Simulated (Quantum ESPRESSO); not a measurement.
# Mg3ZnO4 (ordered alloy, x = 0.25, cubic ordering, run in its primitive cell, cell built by hand): band edges, effective masses and transport, part 2 of 6

How do electrons and holes move in Mg3ZnO4 (ordered alloy, x = 0.25, cubic ordering, run in its primitive cell, cell built by hand)? Find the band edges, their curvature and the transport coefficients against doping.

Quantum ESPRESSO 7.5; DFT PBEsol, scalar-relativistic, plane waves, GBRV ultrasoft pseudopotentials.

So far, gap on the ground-state mesh (eV): step 2 (a first look on a coarse mesh) 2.24.

The structure was built from a prototype and need not be the compound's stable phase.

## 3. Relaxation

Band edges move by tens of meV for each per cent of volume, so cell and ions are relaxed before anything is read from the bands.

The input, relax.in:

```
 &control
    calculation='vc-relax',
    prefix='x',
    outdir='./tmp',
    pseudo_dir='./pseudo',
    tprnfor=.true.,
    tstress=.true.,
    forc_conv_thr=2.0d-05,
    etot_conv_thr=1.0d-07,
    nstep=40,
 /
 &system
    ibrav=0,
    nat=8,
    ntyp=3,
    ecutwfc=45.0,
    ecutrho=270.0,
    occupations='fixed',
    nbnd=39,
 /
 &electrons
    conv_thr=1.0d-11,
    mixing_beta=0.7,
    electron_maxstep=100,
 /
 &ions
 /
 &cell
    press_conv_thr=0.1,
 /
ATOMIC_SPECIES
 Zn     65.3800  Zn.upf
 Mg     24.3050  Mg.upf
 O      15.9990  O.upf
CELL_PARAMETERS angstrom
     4.229000000    0.000000000    0.000000000
     0.000000000    4.229000000    0.000000000
     0.000000000    0.000000000    4.229000000
ATOMIC_POSITIONS crystal
 Zn     0.000000000   0.000000000   0.000000000
 Mg     0.000000000   0.500000000   0.500000000
 Mg     0.500000000   0.000000000   0.500000000
 Mg     0.500000000   0.500000000   0.000000000
 O      0.500000000   0.500000000   0.500000000
 O      0.500000000   0.000000000   0.000000000
 O      0.000000000   0.500000000   0.000000000
 O      0.000000000   0.000000000   0.500000000
K_POINTS automatic
 6 6 6 0 0 0
```

Run with:

```sh
$ OMP_NUM_THREADS=1 mpirun -n 8 pw.x -nk 8 -in relax.in > relax.out
```

Output:

```text
[banner, memory and clock lines left out]
Program PWSCF v.7.5

     Message from routine setup:
     using ibrav=0 with symmetry is DISCOURAGED, use correct ibrav instead

     G-vector sticks info

     bravais-lattice index     =            0
     lattice parameter (alat)  =       7.9917  a.u.
     unit-cell volume          =     510.3988 (a.u.)^3
     number of atoms/cell      =            8
     number of atomic types    =            3
     number of electrons       =        74.00
     number of Kohn-Sham states=           39
     kinetic-energy cutoff     =      45.0000  Ry
     charge density cutoff     =     270.0000  Ry
     scf convergence threshold =      1.0E-11
     mixing beta               =       0.7000
     number of iterations used =            8  plain     mixing
     energy convergence thresh.=      1.0E-07
     force convergence thresh. =      2.0E-05
     press convergence thresh. =      1.0E-01
     Exchange-correlation= SLA  PW   PSX  PSC
                           (   1   4  10   8   0   0   0)
     nstep                     =           40

     celldm(1)=   7.991652  celldm(2)=   0.000000  celldm(3)=   0.000000
     celldm(4)=   0.000000  celldm(5)=   0.000000  celldm(6)=   0.000000

     crystal axes: (cart. coord. in units of alat)
               a(1) = (   1.000000   0.000000   0.000000 )
               a(2) = (   0.000000   1.000000   0.000000 )
               a(3) = (   0.000000   0.000000   1.000000 )

     reciprocal axes: (cart. coord. in units 2 pi/alat)
               b(1) = (  1.000000  0.000000  0.000000 )
               b(2) = (  0.000000  1.000000  0.000000 )
               b(3) = (  0.000000  0.000000  1.000000 )

     PseudoPot. # 1 for Zn read from file:
     ./pseudo/Zn.upf
     Pseudo is Ultrasoft, Zval = 20.0
     Using radial grid of  943 points,  6 beta functions with:
                l(1) =   0
                l(2) =   0
                l(3) =   1
                l(4) =   1
                l(5) =   2
                l(6) =   2
     Q(r) pseudized with  8 coefficients,  rinner =    1.100   1.100   1.100
                                                       1.100   1.100

     PseudoPot. # 2 for Mg read from file:
     ./pseudo/Mg.upf
     Pseudo is Ultrasoft, Zval = 10.0
     Using radial grid of  821 points,  7 beta functions with:
                l(1) =   0
                l(2) =   0
                l(3) =   0
                l(4) =   1
                l(5) =   1
                l(6) =   2
                l(7) =   2
     Q(r) pseudized with  8 coefficients,  rinner =    1.200   1.200   1.200
                                                       1.200   1.200

     PseudoPot. # 3 for O  read from file:
     ./pseudo/O.upf
     Pseudo is Ultrasoft + core correction, Zval =  6.0
     Using radial grid of  737 points,  5 beta functions with:
                l(1) =   0
                l(2) =   0
                l(3) =   1
[...]
Q(r) pseudized with  8 coefficients,  rinner =    0.900   0.900   0.900
                                                       0.900   0.900

     atomic species   valence    mass     pseudopotential
     Zn               20.00    65.38000     Zn( 1.00)
     Mg               10.00    24.30500     Mg( 1.00)
     O                 6.00    15.99900     O ( 1.00)

     48 Sym. Ops., with inversion, found

   Cartesian axes

     site n.     atom                  positions (alat units)
         1        Zn     tau(   1) = (   0.0000000   0.0000000   0.0000000  )
         2        Mg     tau(   2) = (   0.0000000   0.5000000   0.5000000  )
         3        Mg     tau(   3) = (   0.5000000   0.0000000   0.5000000  )
         4        Mg     tau(   4) = (   0.5000000   0.5000000   0.0000000  )
         5        O      tau(   5) = (   0.5000000   0.5000000   0.5000000  )
         6        O      tau(   6) = (   0.5000000   0.0000000   0.0000000  )
         7        O      tau(   7) = (   0.0000000   0.5000000   0.0000000  )
         8        O      tau(   8) = (   0.0000000   0.0000000   0.5000000  )

     number of k points=    20
                       cart. coord. in units 2pi/alat
        k(    1) = (   0.0000000   0.0000000   0.0000000), wk =   0.0092593
        k(    2) = (   0.0000000   0.0000000   0.1666667), wk =   0.0555556
        k(    3) = (   0.0000000   0.0000000   0.3333333), wk =   0.0555556
        k(    4) = (   0.0000000   0.0000000  -0.5000000), wk =   0.0277778
        k(    5) = (   0.0000000   0.1666667   0.1666667), wk =   0.1111111
        k(    6) = (   0.0000000   0.1666667   0.3333333), wk =   0.2222222
        k(    7) = (   0.0000000   0.1666667  -0.5000000), wk =   0.1111111
        k(    8) = (   0.0000000   0.3333333   0.3333333), wk =   0.1111111
        k(    9) = (   0.0000000   0.3333333  -0.5000000), wk =   0.1111111
        k(   10) = (   0.0000000  -0.5000000  -0.5000000), wk =   0.0277778
        k(   11) = (   0.1666667   0.1666667   0.1666667), wk =   0.0740741
        k(   12) = (   0.1666667   0.1666667   0.3333333), wk =   0.2222222
        k(   13) = (   0.1666667   0.1666667  -0.5000000), wk =   0.1111111
        k(   14) = (   0.1666667   0.3333333   0.3333333), wk =   0.2222222
        k(   15) = (   0.1666667   0.3333333  -0.5000000), wk =   0.2222222
        k(   16) = (   0.1666667  -0.5000000  -0.5000000), wk =   0.0555556
[...]
Dense  grid:    38161 G-vectors     FFT dimensions: (  45,  45,  45)

     Smooth grid:    20815 G-vectors     FFT dimensions: (  36,  36,  36)

     Check: negative core charge=   -0.000003

     Initial potential from superposition of free atoms

     starting charge      73.0992, renormalised to      74.0000
     Starting wfcs are   44 randomized atomic wfcs

     per-process dynamical memory:    49.5 Mb

     Self-consistent Calculation

     iteration #  1     ecut=    45.00 Ry     beta= 0.70
     Davidson diagonalization with overlap
     ethr =  1.00E-02,  avg # of iterations =  2.5

     total energy              =    -965.15815674 Ry
     estimated scf accuracy    <       2.23977656 Ry

     iteration #  2     ecut=    45.00 Ry     beta= 0.70
     Davidson diagonalization with overlap
     ethr =  3.03E-03,  avg # of iterations =  3.0

     total energy              =    -965.78977552 Ry
     estimated scf accuracy    <       3.16212247 Ry

     iteration #  3     ecut=    45.00 Ry     beta= 0.70
     Davidson diagonalization with overlap
     ethr =  3.03E-03,  avg # of iterations =  2.0

     total energy              =    -966.32992043 Ry
     estimated scf accuracy    <       0.02082310 Ry

[...]
4        Mg     tau(   4) = (   0.5000655   0.5000655   0.0000000  )
         5        O      tau(   5) = (   0.5000655   0.5000655   0.5000655  )
         6        O      tau(   6) = (   0.5000655   0.0000000   0.0000000  )
         7        O      tau(   7) = (   0.0000000   0.5000655   0.0000000  )
         8        O      tau(   8) = (   0.0000000   0.0000000   0.5000655  )

     number of k points=    20
                       cart. coord. in units 2pi/alat
[...]
k(   13) = (   0.1666448   0.1666448  -0.4999345), wk =   0.1111111
        k(   14) = (   0.1666448   0.3332897   0.3332897), wk =   0.2222222
        k(   15) = (   0.1666448   0.3332897  -0.4999345), wk =   0.2222222
        k(   16) = (   0.1666448  -0.4999345  -0.4999345), wk =   0.0555556
        k(   17) = (   0.3332897   0.3332897   0.3332897), wk =   0.0740741
        k(   18) = (   0.3332897   0.3332897  -0.4999345), wk =   0.1111111
        k(   19) = (   0.3332897  -0.4999345  -0.4999345), wk =   0.0555556
        k(   20) = (  -0.4999345  -0.4999345  -0.4999345), wk =   0.0092593

     Dense  grid:    38161 G-vectors     FFT dimensions: (  45,  45,  45)

     Smooth grid:    20815 G-vectors     FFT dimensions: (  36,  36,  36)

     Check: negative core charge=   -0.000003

     Initial potential from superposition of free atoms

     starting charge      73.0992, renormalised to      74.0000
     Starting wfcs are   44 randomized atomic wfcs

     per-process dynamical memory:    56.7 Mb

     Self-consistent Calculation

[...]
total energy              =    -966.33965656 Ry
[...]
iteration #  7     ecut=    45.00 Ry     beta= 0.70
     Davidson diagonalization with overlap
     ethr =  3.40E-07,  avg # of iterations =  2.0

     total energy              =    -966.33964861 Ry
     estimated scf accuracy    <       0.00007232 Ry

     iteration #  8     ecut=    45.00 Ry     beta= 0.70
     Davidson diagonalization with overlap
     ethr =  9.77E-08,  avg # of iterations =  2.2

     total energy              =    -966.33965931 Ry
     estimated scf accuracy    <       0.00000150 Ry

     iteration #  9     ecut=    45.00 Ry     beta= 0.70
     Davidson diagonalization with overlap
     ethr =  2.03E-09,  avg # of iterations =  3.3

     total energy              =    -966.33965991 Ry
     estimated scf accuracy    <       0.00000022 Ry

     iteration # 10     ecut=    45.00 Ry     beta= 0.70
     Davidson diagonalization with overlap
     ethr =  2.95E-10,  avg # of iterations =  2.0

     total energy              =    -966.33965991 Ry
     estimated scf accuracy    <       0.00000003 Ry

     iteration # 11     ecut=    45.00 Ry     beta= 0.70
     Davidson diagonalization with overlap
     ethr =  4.46E-11,  avg # of iterations =  2.0

     total energy              =    -966.33965992 Ry
     estimated scf accuracy    <          6.0E-10 Ry

     iteration # 12     ecut=    45.00 Ry     beta= 0.70
     Davidson diagonalization with overlap
     ethr =  8.04E-13,  avg # of iterations =  2.7

     total energy              =    -966.33965992 Ry
     estimated scf accuracy    <          7.7E-11 Ry

     iteration # 13     ecut=    45.00 Ry     beta= 0.70
     Davidson diagonalization with overlap
     ethr =  1.04E-13,  avg # of iterations =  2.0

     total energy              =    -966.33965992 Ry
     estimated scf accuracy    <          6.3E-12 Ry

     iteration # 14     ecut=    45.00 Ry     beta= 0.70
     Davidson diagonalization with overlap
     ethr =  1.00E-13,  avg # of iterations =  1.5

     End of self-consistent calculation

[...]
k = 0.0000 0.0000 0.3333 (  2605 PWs)   bands (ev):

[...]
k = 0.0000 0.0000-0.4999 (  2594 PWs)   bands (ev):

[...]
k = 0.0000 0.1666 0.1666 (  2610 PWs)   bands (ev):

[...]
k = 0.0000 0.1666 0.3333 (  2629 PWs)   bands (ev):

[...]
k = 0.0000 0.1666-0.4999 (  2606 PWs)   bands (ev):

[...]
k = 0.0000 0.3333 0.3333 (  2606 PWs)   bands (ev):

[...]
k = 0.0000 0.3333-0.4999 (  2608 PWs)   bands (ev):

[...]
k = 0.0000-0.4999-0.4999 (  2624 PWs)   bands (ev):

[...]
k = 0.1666 0.1666 0.1666 (  2629 PWs)   bands (ev):

[...]
k = 0.1666 0.1666 0.3333 (  2604 PWs)   bands (ev):

[...]
k = 0.1666 0.1666-0.4999 (  2596 PWs)   bands (ev):

[...]
7.4881   7.6812   7.9335   7.9542   8.4460  15.5047  16.5095

          k = 0.1666 0.3333 0.3333 (  2589 PWs)   bands (ev):

[...]
7.5252   7.7100   7.9386   8.0793   8.9883  15.1710  17.3083

          k = 0.1666 0.3333-0.4999 (  2598 PWs)   bands (ev):

[...]
7.5943   7.7360   7.8744   7.9540   9.2141  15.9580  16.6311

          k = 0.1666-0.4999-0.4999 (  2588 PWs)   bands (ev):

[...]
7.5722   7.8230   7.9041   7.9041   9.5877  16.6461  16.8419

          k = 0.3333 0.3333 0.3333 (  2608 PWs)   bands (ev):

[...]
7.6361   7.9873   7.9873   8.9109   8.9109  15.3498  17.1027

          k = 0.3333 0.3333-0.4999 (  2606 PWs)   bands (ev):

[...]
7.7345   7.9195   8.0127   8.8564   9.2740  15.8227  16.2046

          k = 0.3333-0.4999-0.4999 (  2584 PWs)   bands (ev):

  -113.8181 -68.1808 -68.1807 -68.1807 -63.3904 -63.3904 -63.3904 -30.4181
   -30.3974 -30.3937 -30.3937 -30.3510 -30.3499 -30.3499 -30.3468 -30.3467
    -7.4462  -7.4316  -7.4316  -7.2468   2.8783   3.3678   3.4377   3.4377
     3.6951   3.8407   5.4433   5.4433   5.5475   7.6181   7.6181   7.8086
     7.8230   8.0086   8.0086   8.9859   9.5874  16.0461  16.0656

          k =-0.4999-0.4999-0.4999 (  2608 PWs)   bands (ev):

  -113.8181 -68.1808 -68.1808 -68.1808 -63.3904 -63.3904 -63.3904 -30.4227
   -30.3974 -30.3974 -30.3974 -30.3469 -30.3469 -30.3467 -30.3467 -30.3467
    -7.4105  -7.4105  -7.4105  -7.2254   2.6664   3.2481   3.2481   3.2481
     3.6951   3.6951   5.4678   5.4678   5.4678   7.8229   7.8229   7.8229
     8.0676   8.0676   8.0676   9.5871   9.5871  15.7152  15.7152

     highest occupied, lowest unoccupied level (ev):     9.5879   11.8280

!    total energy              =    -966.33965992 Ry
     estimated scf accuracy    <          9.5E-14 Ry

     The total energy is the sum of the following terms:
     one-electron contribution =    -655.30742040 Ry
     hartree contribution      =     354.40016195 Ry
     xc contribution           =    -121.34743314 Ry
     ewald contribution        =    -544.08496832 Ry

     convergence has been achieved in  14 iterations

     Forces acting on atoms (cartesian axes, Ry/au):

     atom    1 type  1   force =     0.00000000    0.00000000    0.00000000
     atom    2 type  2   force =     0.00000000    0.00000000    0.00000000
     atom    3 type  2   force =     0.00000000    0.00000000    0.00000000
     atom    4 type  2   force =     0.00000000    0.00000000    0.00000000
     atom    5 type  3   force =     0.00000000    0.00000000    0.00000000
     atom    6 type  3   force =     0.00000000    0.00000000    0.00000000
     atom    7 type  3   force =     0.00000000    0.00000000    0.00000000
     atom    8 type  3   force =     0.00000000    0.00000000    0.00000000

     Total force =     0.000000     Total SCF correction =     0.000000

     Computing stress (Cartesian axis) and pressure

          total   stress  (Ry/bohr**3)                   (kbar)     P=       -0.01
  -0.00000005   0.00000000   0.00000000           -0.01        0.00        0.00
   0.00000000  -0.00000005   0.00000000            0.00       -0.01        0.00
   0.00000000   0.00000000  -0.00000005            0.00        0.00       -0.01

     XML data file, charge density, pseudopotentials, collected wavefunctions
```

Wall time 50 s (8 MPI ranks of Arm Neoverse N1, shared host); peak memory 0.1 GiB.

Little changed from the start: no atom moved by 0.005 Å and no cell edge by 0.1 %.

Numbers from this step:

```
free energy                  : -13147.7209 eV
energy per atom              : -1643.4651 eV
volume per atom              : 9.458 Å³
pressure                     : -0.001 GPa
gap on the ground-state mesh : 2.240 eV
```

(Continued in part 3 of 6.)

[Launcher and loader lines and one remark on files are left out of these logs.]

[Logs are printed without paths, hosts, clocks, repeated set-up lines and the standing remarks that a program may print on its own settings, such as how far it seeks lower states.]

[Hosts, paths, dates, database ids (printed as entryN), source tags and the programs' standing remarks are cut or masked in the printed files.]
